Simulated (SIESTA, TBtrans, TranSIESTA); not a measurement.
# Transport through two Na(100) faces with their outer planes 2.6 Å apart, first of a series

Aim: the trend of the conductance over a series that starts from two Na(100) faces with their outer planes 2.6 Å apart. The current runs along the third cell vector; the first and last atoms are layers of the leads.

Main program and level: SIESTA 5.4.2, TranSIESTA 5.4.2 and TBtrans 5.4.2; LDA, numerical atomic orbitals (SZP), PseudoDojo norm-conserving files converted to PSML; Green functions with half-infinite leads, in the first sound run; inputs show where later runs differ.

## Step 1: Set-up

The cell holds 12 atoms: 12 Na. Its edges and angles: a = 4.200 Å, b = 4.200 Å, c = 25.700 Å, α = 90.0°, β = 90.0°, γ = 90.0°. Regions: left electrode layer, 4 atoms (4 Na); scattering region, 4 atoms (4 Na); right electrode layer, 4 atoms (4 Na). The structure's axis is c.

Coordinates:

```cif
data_structure
_symmetry_space_group_name_H-M 'P 1'
_symmetry_Int_Tables_number 1
_cell_length_a 4.2000
_cell_length_b 4.2000
_cell_length_c 25.7000
_cell_angle_alpha 90.000
_cell_angle_beta 90.000
_cell_angle_gamma 90.000
_cell_volume 453.35
loop_
_atom_site_label
_atom_site_type_symbol
_atom_site_fract_x
_atom_site_fract_y
_atom_site_fract_z
_atom_site_occupancy
Na1 Na 0.00000 0.00000 0.04086 1
Na2 Na 0.50000 0.50000 0.12257 1
Na3 Na 0.00000 0.00000 0.20428 1
Na4 Na 0.50000 0.50000 0.28599 1
Na5 Na 0.00000 0.00000 0.36770 1
Na6 Na 0.50000 0.50000 0.44942 1
Na7 Na 0.00000 0.00000 0.55058 1
Na8 Na 0.50000 0.50000 0.63230 1
Na9 Na 0.00000 0.00000 0.71401 1
Na10 Na 0.50000 0.50000 0.79572 1
Na11 Na 0.00000 0.00000 0.87743 1
Na12 Na 0.50000 0.50000 0.95914 1
```

## Step 2: Bulk run of the lead

First the electrode alone: a periodic run of one principal layer, saved for the self-energies. Its Fermi level is the reference for all that follows.

ELEC.fdf

```
SystemLabel ELEC
NumberOfAtoms 4
NumberOfSpecies 1
%block ChemicalSpeciesLabel
  1 11 Na
%endblock ChemicalSpeciesLabel
LatticeConstant 1.0 Ang
%block LatticeVectors
  4.200000 0.000000 0.000000
  0.000000 4.200000 0.000000
  0.000000 0.000000 8.400000
%endblock LatticeVectors
AtomicCoordinatesFormat Ang
%block AtomicCoordinatesAndAtomicSpecies
  0.000000 0.000000 1.050000 1
  2.100000 2.100000 3.150000 1
  0.000000 0.000000 5.250000 1
  2.100000 2.100000 7.350000 1
%endblock AtomicCoordinatesAndAtomicSpecies
XC.Functional LDA
XC.Authors PW92
PAO.BasisSize SZP
PAO.EnergyShift 0.01 Ry
PAO.SplitNorm 0.15
Mesh.Cutoff 300 Ry
ElectronicTemperature 300 K
Spin non-polarized
MaxSCFIterations 200
SCF.MustConverge true
SCF.DM.Tolerance 0.0001
SCF.H.Tolerance 0.001 eV
SCF.Mixer.Method Pulay
SCF.Mixer.Weight 0.05
SCF.Mixer.History 10
WriteMullikenPop 1
%block kgrid.MonkhorstPack
  6 0 0 0.0
  0 6 0 0.0
  0 0 12 0.0
%endblock kgrid.MonkhorstPack
Diag.ParallelOverK true
TS.HS.Save true
TS.DE.Save true
```

Run with:

```
$ OMP_NUM_THREADS=1 mpirun -n 4 siesta ELEC.fdf > s0.lead.out
```

Output:

```text
[set-up: chosen lines alone; mixer, timer, moment and ruler lines and repeats of a warning are left out throughout]
                           *  WELCOME TO SIESTA  *
reinit: Reading from file ELEC.fdf
reinit: System Label: ELEC
Semicore shell(s) with  8 electrons included in the valence for Na
%block PAO.Basis                 # Define Basis set
# WARNING: This information might be incomplete!
Na                    4                    # Species label, number of l-shells
 n=2   0   1                         # n, l, Nzeta
   2.620
   1.000
 n=3   0   1                         # n, l, Nzeta
   8.738
   1.000
 n=2   1   1                         # n, l, Nzeta
   3.009
   1.000
 n=3   1   1                         # n, l, Nzeta
   8.738
   1.000
%endblock PAO.Basis
siesta: System type = bulk
initatomlists: Number of atoms, orbitals, and projectors:      4    32    32
redata: Spin configuration                          = none
redata: Mesh Cutoff                                 =   300.0000 Ry
redata: Max. number of SCF Iter                     =      200
Total number of electrons:    36.000000
siesta: k-grid: Number of k-points = 240
Attempting to read DM from file... Failed...
InitMesh: MESH = 48 x 48 x 90 = 207360
InitMesh: Mesh cutoff (required, used) =   300.000   317.270 Ry
[...]
iscf     Eharris(eV)        E_KS(eV)     FreeEng(eV)     dDmax    Ef(eV) dHmax(eV)
   scf:    1    -4962.771812    -4961.979195    -4961.983102  0.700552 -3.248043  2.263766
   scf:    2    -4961.998225    -4961.988733    -4961.992638  0.003564 -3.254262  2.129391
   scf:    3    -4962.118950    -4962.058943    -4962.062816  0.053741 -3.351017  0.021440
   scf:    4    -4962.057277    -4962.058173    -4962.062043  0.006193 -3.364274  0.231184
   scf:    5    -4962.059613    -4962.058948    -4962.062822  0.005618 -3.355155  0.000589
mix: Pulay -- inversion failed, > SVD [rank/size] 2 / 4
   scf:    6    -4962.058948    -4962.058948    -4962.062822  0.000014 -3.355132  0.000007
SCF Convergence by DM+H criterion
max |DM_out - DM_in|         :     0.0000142618
max |H_out - H_in|      (eV) :     0.0000072194
SCF cycle converged after 6 iterations
[...]
siesta: E_KS(eV) =            -4962.0589
[...]
Max    0.001823    constrained
[...]
siesta: Final energy (eV):
siesta:  Band Struct. =   -1142.761211
siesta:       Kinetic =    3017.556104
siesta:       Hartree =    2203.448412
siesta:         Edftu =       0.000000
siesta:       Eso     =       0.000000
siesta:    Ext. field =       0.000000
siesta:         Exch. =    -659.289006
siesta:         Corr. =     -64.284619
siesta:     Bulk bias =       0.000000
siesta:   Exch.-corr. =    -723.573625
siesta:  Ion-electron =   -7616.161941
siesta:       Ion-ion =   -1843.327899
siesta:       Ekinion =       0.000000
siesta: D3 dispersion =       0.000000
siesta:         Total =   -4962.058948
siesta:         Fermi =      -3.355132
[...]
WARNING: BASIS_ENTHALPY and BASIS_HARRIS_ENTHALPY files are deprecated. They will be removed in future releases.
[...]
Mulliken Atomic Populations:
Atom #   charge [q] valence [e]  Species
     1    -0.000000    9.000000  Na
     2    -0.000000    9.000000  Na
     3     0.000000    9.000000  Na
     4     0.000000    9.000000  Na
--------------------
 Total     0.000000
[...]
Job completed
Job completed
```

Wall time 4.1 s (4 MPI ranks of Arm Neoverse N1, shared host); peak memory 0.7 GiB.

This step gave:

- free energy: -4962.0628 eV
- Fermi energy: -3.355 eV
- orbitals: 32
- largest coupling past the next principal layer: 0 eV

SIESTA lists orbital radii in bohr. The longest on the lead's atoms, 8.74 bohr, is 4.62 Å, so two such orbitals overlap up to 9.25 Å; the nearest atoms of layers two apart are 10.91 Å apart. The projectors of the pseudopotentials let the Hamiltonian reach a little farther than the overlap.

The open system couples each principal layer to its neighbours alone. The stored Hamiltonian has no element past the next layer.

## Step 3: Self-consistent junction, 0 V, case gap 2.6 Å

This step: LDA, numerical atomic orbitals (SZP), PseudoDojo norm-conserving files converted to PSML; open system by non-equilibrium Green functions (TranSIESTA 5.4.2).

Now the junction itself. A periodic cycle gives a start, then the density is found from Green functions with open boundaries, summed on a complex contour that starts below the deepest valence shell.

DEV.fdf

```
SystemLabel DEV
NumberOfAtoms 12
NumberOfSpecies 1
%block ChemicalSpeciesLabel
  1 11 Na
%endblock ChemicalSpeciesLabel
LatticeConstant 1.0 Ang
%block LatticeVectors
  4.200000 0.000000 0.000000
  0.000000 4.200000 0.000000
  0.000000 0.000000 25.700000
%endblock LatticeVectors
AtomicCoordinatesFormat Ang
%block AtomicCoordinatesAndAtomicSpecies
  0.000000 0.000000 1.050000 1
  2.100000 2.100000 3.150000 1
  0.000000 0.000000 5.250000 1
  2.100000 2.100000 7.350000 1
  0.000000 0.000000 9.450000 1
  2.100000 2.100000 11.550000 1
  0.000000 0.000000 14.150000 1
  2.100000 2.100000 16.250000 1
  0.000000 0.000000 18.350000 1
  2.100000 2.100000 20.450000 1
  0.000000 0.000000 22.550000 1
  2.100000 2.100000 24.650000 1
%endblock AtomicCoordinatesAndAtomicSpecies
XC.Functional LDA
XC.Authors PW92
PAO.BasisSize SZP
PAO.EnergyShift 0.01 Ry
PAO.SplitNorm 0.15
Mesh.Cutoff 300 Ry
ElectronicTemperature 300 K
Spin non-polarized
MaxSCFIterations 200
SCF.MustConverge true
SCF.DM.Tolerance 0.002
SCF.H.Tolerance 0.03 eV
TS.SCF.DM.Tolerance 0.0001
TS.SCF.H.Tolerance 2.205e-04 Ry
SCF.Mixer.Method Pulay
SCF.Mixer.Weight 0.05
SCF.Mixer.History 10
WriteMullikenPop 1
%block kgrid.MonkhorstPack
  6 0 0 0.0
  0 6 0 0.0
  0 0 2 0.0
%endblock kgrid.MonkhorstPack
%block TS.Elecs
  Left
  Right
%endblock TS.Elecs
%block TS.Elec.Left
  HS ELEC.TSHS
  DM-init bulk
  chemical-potential Left
  semi-inf-direction -A3
  electrode-position 1
  bulk true
  Eta 0.0001 eV
  Out-of-core true
  tbt.Out-of-core false
%endblock TS.Elec.Left
%block TS.Elec.Right
  HS ELEC.TSHS
  DM-init bulk
  chemical-potential Right
  semi-inf-direction +A3
  electrode-position end -1
  bulk true
  Eta 0.0001 eV
  Out-of-core true
  tbt.Out-of-core false
%endblock TS.Elec.Right
%block TS.ChemPots
  Left
  Right
%endblock TS.ChemPots
%block TS.ChemPot.Left
  mu V/2
  contour.eq
    begin
      C-Left
      T-Left
    end
%endblock TS.ChemPot.Left
%block TS.Contour.C-Left
  part circle
  from -80.0 eV + V/2 to -10 kT + V/2
  points 40
  method g-legendre
%endblock TS.Contour.C-Left
%block TS.Contour.T-Left
  part tail
  from prev to inf
  points 10
  method g-fermi
%endblock TS.Contour.T-Left
%block TS.ChemPot.Right
  mu -V/2
  contour.eq
    begin
      C-Right
      T-Right
    end
%endblock TS.ChemPot.Right
%block TS.Contour.C-Right
  part circle
  from -80.0 eV - V/2 to -10 kT - V/2
  points 40
  method g-legendre
%endblock TS.Contour.C-Right
%block TS.Contour.T-Right
  part tail
  from prev to inf
  points 10
  method g-fermi
%endblock TS.Contour.T-Right
TS.Elecs.Neglect.Principal true
TS.Contours.Eq.Pole 2.5 eV
%block TS.Contours.nEq
  neq
%endblock TS.Contours.nEq
%block TS.Contour.nEq.neq
  part line
  from -|V|/2 - 5 kT to |V|/2 + 5 kT
  delta 0.02 eV
  method mid-rule
%endblock TS.Contour.nEq.neq
Diag.ParallelOverK true
SaveElectrostaticPotential true
DM.UseSaveDM true
SolutionMethod transiesta
TS.Voltage 0 eV
TS.SCF.dQ.Converge false
TS.Contours.nEq.Eta 0.005 eV
```

Run with:

```
$ OMP_NUM_THREADS=1 mpirun -n 4 siesta DEV.fdf > s0.scf0.out
```

Output:

```text
[set-up: chosen lines alone; mixer, timer, moment and ruler lines and repeats of a warning are left out throughout]
                           *  WELCOME TO SIESTA  *
reinit: Reading from file DEV.fdf
reinit: System Label: DEV
Semicore shell(s) with  8 electrons included in the valence for Na
# WARNING: This information might be incomplete!
siesta: System type = bulk
initatomlists: Number of atoms, orbitals, and projectors:     12    96    96
redata: Spin configuration                          = none
redata: Mesh Cutoff                                 =   300.0000 Ry
redata: Max. number of SCF Iter                     =      200
Total number of electrons:   108.000000
siesta: k-grid: Number of k-points = 46
Electrode: Left has very few k-points in the semi-infinite direction, at least 20 is recommended.
ts: Voltage                                         =    0.0000 Volts
ts: Electronic temperature                          =  300.000000 K
ts: Solution method                                 =    BTD
ts:           >> Electrodes <<
ts: >> Left
ts:   Semi-infinite direction for electrode         = negative wrt. E3
ts:   Chemical shift                                =    0.000000 eV
ts:   Electronic temperature                        =  300.000000 K
ts:   Bulk H, S in electrode region                 =    T
ts: >> Right
ts:   Semi-infinite direction for electrode         = positive wrt. E3
ts:   Chemical shift                                =    0.000000 eV
ts:   Electronic temperature                        =  300.000000 K
ts:   Bulk H, S in electrode region                 =    T
ts:            >> Residual contour <<
ts:    Number of poles                              =   16
ts:          >> Equilibrium contour <<
 Left principal cell is perfect!
 Right principal cell is perfect!
Attempting to read DM, EDM from TSDE file... Failed...
Attempting to read DM from file... Failed...
transiesta: Initialization run using siesta
InitMesh: MESH = 48 x 48 x 270 = 622080
InitMesh: Mesh cutoff (required, used) =   300.000   305.045 Ry
[...]
iscf     Eharris(eV)        E_KS(eV)     FreeEng(eV)     dDmax    Ef(eV) dHmax(eV)
   scf:    1   -14888.453381   -14885.716424   -14885.737607  0.702249 -3.233846  5.211846
   scf:    2   -14885.410542   -14885.735148   -14885.755981  0.014841 -3.303685  2.999527
   scf:    3   -14885.810128   -14885.842850   -14885.863911  0.008062 -3.256374  2.832105
   scf:    4   -14886.001353   -14885.927151   -14885.948256  0.014265 -3.264779  2.544192
   scf:    5   -14886.129878   -14886.038003   -14886.058979  0.037944 -3.378168  0.614830
   scf:    6   -14885.415329   -14885.850223   -14885.870866  0.010343 -3.434322  4.487366
   scf:    7   -14886.108303   -14886.026208   -14886.046963  0.007060 -3.399015  1.311026
   scf:    8   -14886.030924   -14886.028624   -14886.049389  0.000423 -3.398387  1.213496
   scf:    9   -14886.039429   -14886.042557   -14886.063427  0.003220 -3.386250  0.133363
   scf:   10   -14886.042689   -14886.042647   -14886.063520  0.000370 -3.387870  0.083338
   scf:   11   -14886.042757   -14886.042737   -14886.063603  0.000245 -3.387989  0.003083
SCF Convergence by DM+H criterion
max |DM_out - DM_in|         :     0.0002446021
max |H_out - H_in|      (eV) :     0.0030833171
SCF cycle converged after 11 iterations
[...]
*  WELCOME TO TRANSIESTA  *
[...]
transiesta: Initializing bulk DM in electrodes.
[...]
transiesta: Charge distribution, target =    108.00000
Total charge                  [Q]  :    108.02065
Device                        [D]  :     35.80512
Left                          [E1] :    35.81316
Left                 / device [C1] :     0.20119
Right                         [E2] :    35.81316
Right                / device [C2] :     0.20119
Other                         [O]  :      0.18684
Excess charge                [dQ]  :  2.06548E-02
ts-q:         D        E1        C1        E2        C2         dQ
ts-q:    35.854    35.813     0.211    35.813     0.211  0.893E-01
[...]
iscf     Eharris(eV)        E_KS(eV)     FreeEng(eV)     dDmax    Ef(eV) dHmax(eV)
ts-scf:    1   -17690.625852   -17690.423900   -17690.423900  0.005297 -3.387989  1.366030
ts-q:    35.644    35.813     0.050    35.813     0.048 -0.446E+00
ts-scf:    2   -17680.568010   -17686.571325   -17686.571325  0.028899 -3.387989  5.141066
ts-q:    35.806    35.813     0.199    35.813     0.199  0.168E-01
ts-scf:    3   -17693.090179   -17690.039815   -17690.039815  0.024430 -3.387989  0.247786
ts-q:    35.794    35.813     0.195    35.813     0.194 -0.357E-02
ts-scf:    4   -17689.781591   -17689.911968   -17689.911968  0.001403 -3.387989  0.062080
ts-q:    35.794    35.813     0.194    35.813     0.195 -0.369E-02
ts-scf:    5   -17689.905246   -17689.908629   -17689.908629  0.000169 -3.387989  0.050433
ts-q:    35.796    35.813     0.193    35.813     0.193 -0.435E-02
ts-scf:    6   -17689.681343   -17689.795054   -17689.795054  0.001668 -3.387989  0.072376
ts-q:    35.820    35.813     0.210    35.813     0.210  0.535E-01
ts-scf:    7   -17690.591496   -17690.204756   -17690.204756  0.004060 -3.387989  0.601830
ts-q:    35.798    35.813     0.194    35.813     0.194 -0.192E-03
ts-scf:    8   -17689.465204   -17689.839299   -17689.839299  0.003421 -3.387989  0.032283
ts-q:    35.804    35.813     0.203    35.813     0.203  0.234E-01
ts-scf:    9   -17690.202631   -17690.022313   -17690.022313  0.001609 -3.387989  0.214038
ts-q:    35.798    35.813     0.194    35.813     0.194 -0.898E-04
ts-scf:   10   -17689.667038   -17689.845934   -17689.845934  0.001806 -3.387989  0.011760
mix: Pulay -- inversion failed, > SVD [rank/size] 6 / 9
ts-q:    35.798    35.813     0.195    35.813     0.195  0.110E-02
ts-scf:   11   -17689.867641   -17689.856758   -17689.856758  0.000103 -3.387989  0.000448
ts-q:    35.798    35.813     0.195    35.813     0.195  0.110E-02
ts-scf:   12   -17689.856777   -17689.856767   -17689.856767  0.000001 -3.387989  0.000472
SCF Convergence by DM+H criterion
max |DM_out - DM_in|         :     0.0000012537
max |H_out - H_in|      (eV) :     0.0004717539
     Q(TS) - Q(dev)          :     0.0011049743
SCF cycle converged after 12 iterations
[...]
siesta: E_KS(eV) =           -14886.1989
[...]
Max    0.154599    constrained
[...]
Max    0.154599    constrained
[...]
transiesta: Charge distribution, target =    108.00000
Total charge                  [Q]  :    108.00110
Device                        [D]  :     35.79836
Left                          [E1] :    35.81316
Left                 / device [C1] :     0.19479
Right                         [E2] :    35.81316
Right                / device [C2] :     0.19479
Other                         [O]  :      0.18684
Excess charge                [dQ]  :  1.10497E-03
[...]
siesta: Final energy (eV):
siesta:  Band Struct. =   -3433.071224
siesta:       Kinetic =    9052.659962
siesta:       Hartree =    6677.509879
siesta:         Edftu =       0.000000
siesta:       Eso     =       0.000000
siesta:    Ext. field =       0.000000
siesta:         Exch. =   -1977.661214
siesta:         Corr. =    -192.816788
siesta:     Bulk bias =       0.000000
siesta:   Exch.-corr. =   -2170.478002
siesta:  Ion-electron =  -22987.909393
siesta:       Ion-ion =   -5457.981376
siesta:       Ekinion =       0.000000
siesta: D3 dispersion =       0.000000
siesta:         Total =  -14886.198930
ts:         E-dN  =       0.000000
ts:     Band Stru =   -1138.148196
ts:       Kinetic =    3017.305382
ts:      Ion-elec =  -19756.212650
ts:         Total =  -17689.856767
siesta:         Fermi =      -3.387989
siesta: Atomic forces (eV/Ang):
siesta:      1    0.000000    0.000000   -0.001722
siesta:      2   -0.000000   -0.000000   -0.009773
siesta:      3   -0.000000   -0.000000   -0.009682
siesta:      4   -0.000000    0.000000   -0.001757
siesta:      5    0.000000    0.000000    0.014374
siesta:      6   -0.000000   -0.000000    0.154599
siesta:      7   -0.000000   -0.000000   -0.154597
siesta:      8    0.000000    0.000000   -0.014379
siesta:      9   -0.000000    0.000000    0.001753
siesta:     10   -0.000000   -0.000000    0.009689
siesta:     11   -0.000000   -0.000000    0.009773
siesta:     12    0.000000    0.000000    0.001720
siesta: ----------------------------------------
siesta:    Tot    0.000000   -0.000000    0.000000
[...]
WARNING: BASIS_ENTHALPY and BASIS_HARRIS_ENTHALPY files are deprecated. They will be removed in future releases.
[...]
Mulliken Atomic Populations:
Atom #   charge [q] valence [e]  Species
     1    -0.000000    9.000000  Na
     2    -0.000007    9.000007  Na
     3     0.000749    8.999251  Na
     4    -0.004719    9.004719  Na
     5    -0.004652    9.004652  Na
     6     0.008076    8.991924  Na
     7     0.008074    8.991926  Na
     8    -0.004652    9.004652  Na
     9    -0.004718    9.004718  Na
    10     0.000750    8.999250  Na
    11    -0.000007    9.000007  Na
    12    -0.000000    9.000000  Na
--------------------
 Total    -0.001105
[...]
Job completed
Job completed
```

Wall time 24 s (4 MPI ranks); peak memory 0.84 GiB.

Numbers from this step:

* orbitals: 96
* excess charge of the open region: 0.0011 e

The open region is not held to a fixed charge; it ends 0.0011 electron over neutrality, which is small.

[end of part 1 of 3]

[Logs are printed without paths, hosts, clocks, repeated set-up lines and the standing remarks that a program may print on its own settings, such as how far it seeks lower states.]

[Hosts, paths, dates, database ids (printed as entryN), source tags and the programs' standing remarks are cut or masked in the printed files.]

[The hand estimate by Mott's formula is printed only where it lies within 25 % of the full integral.]
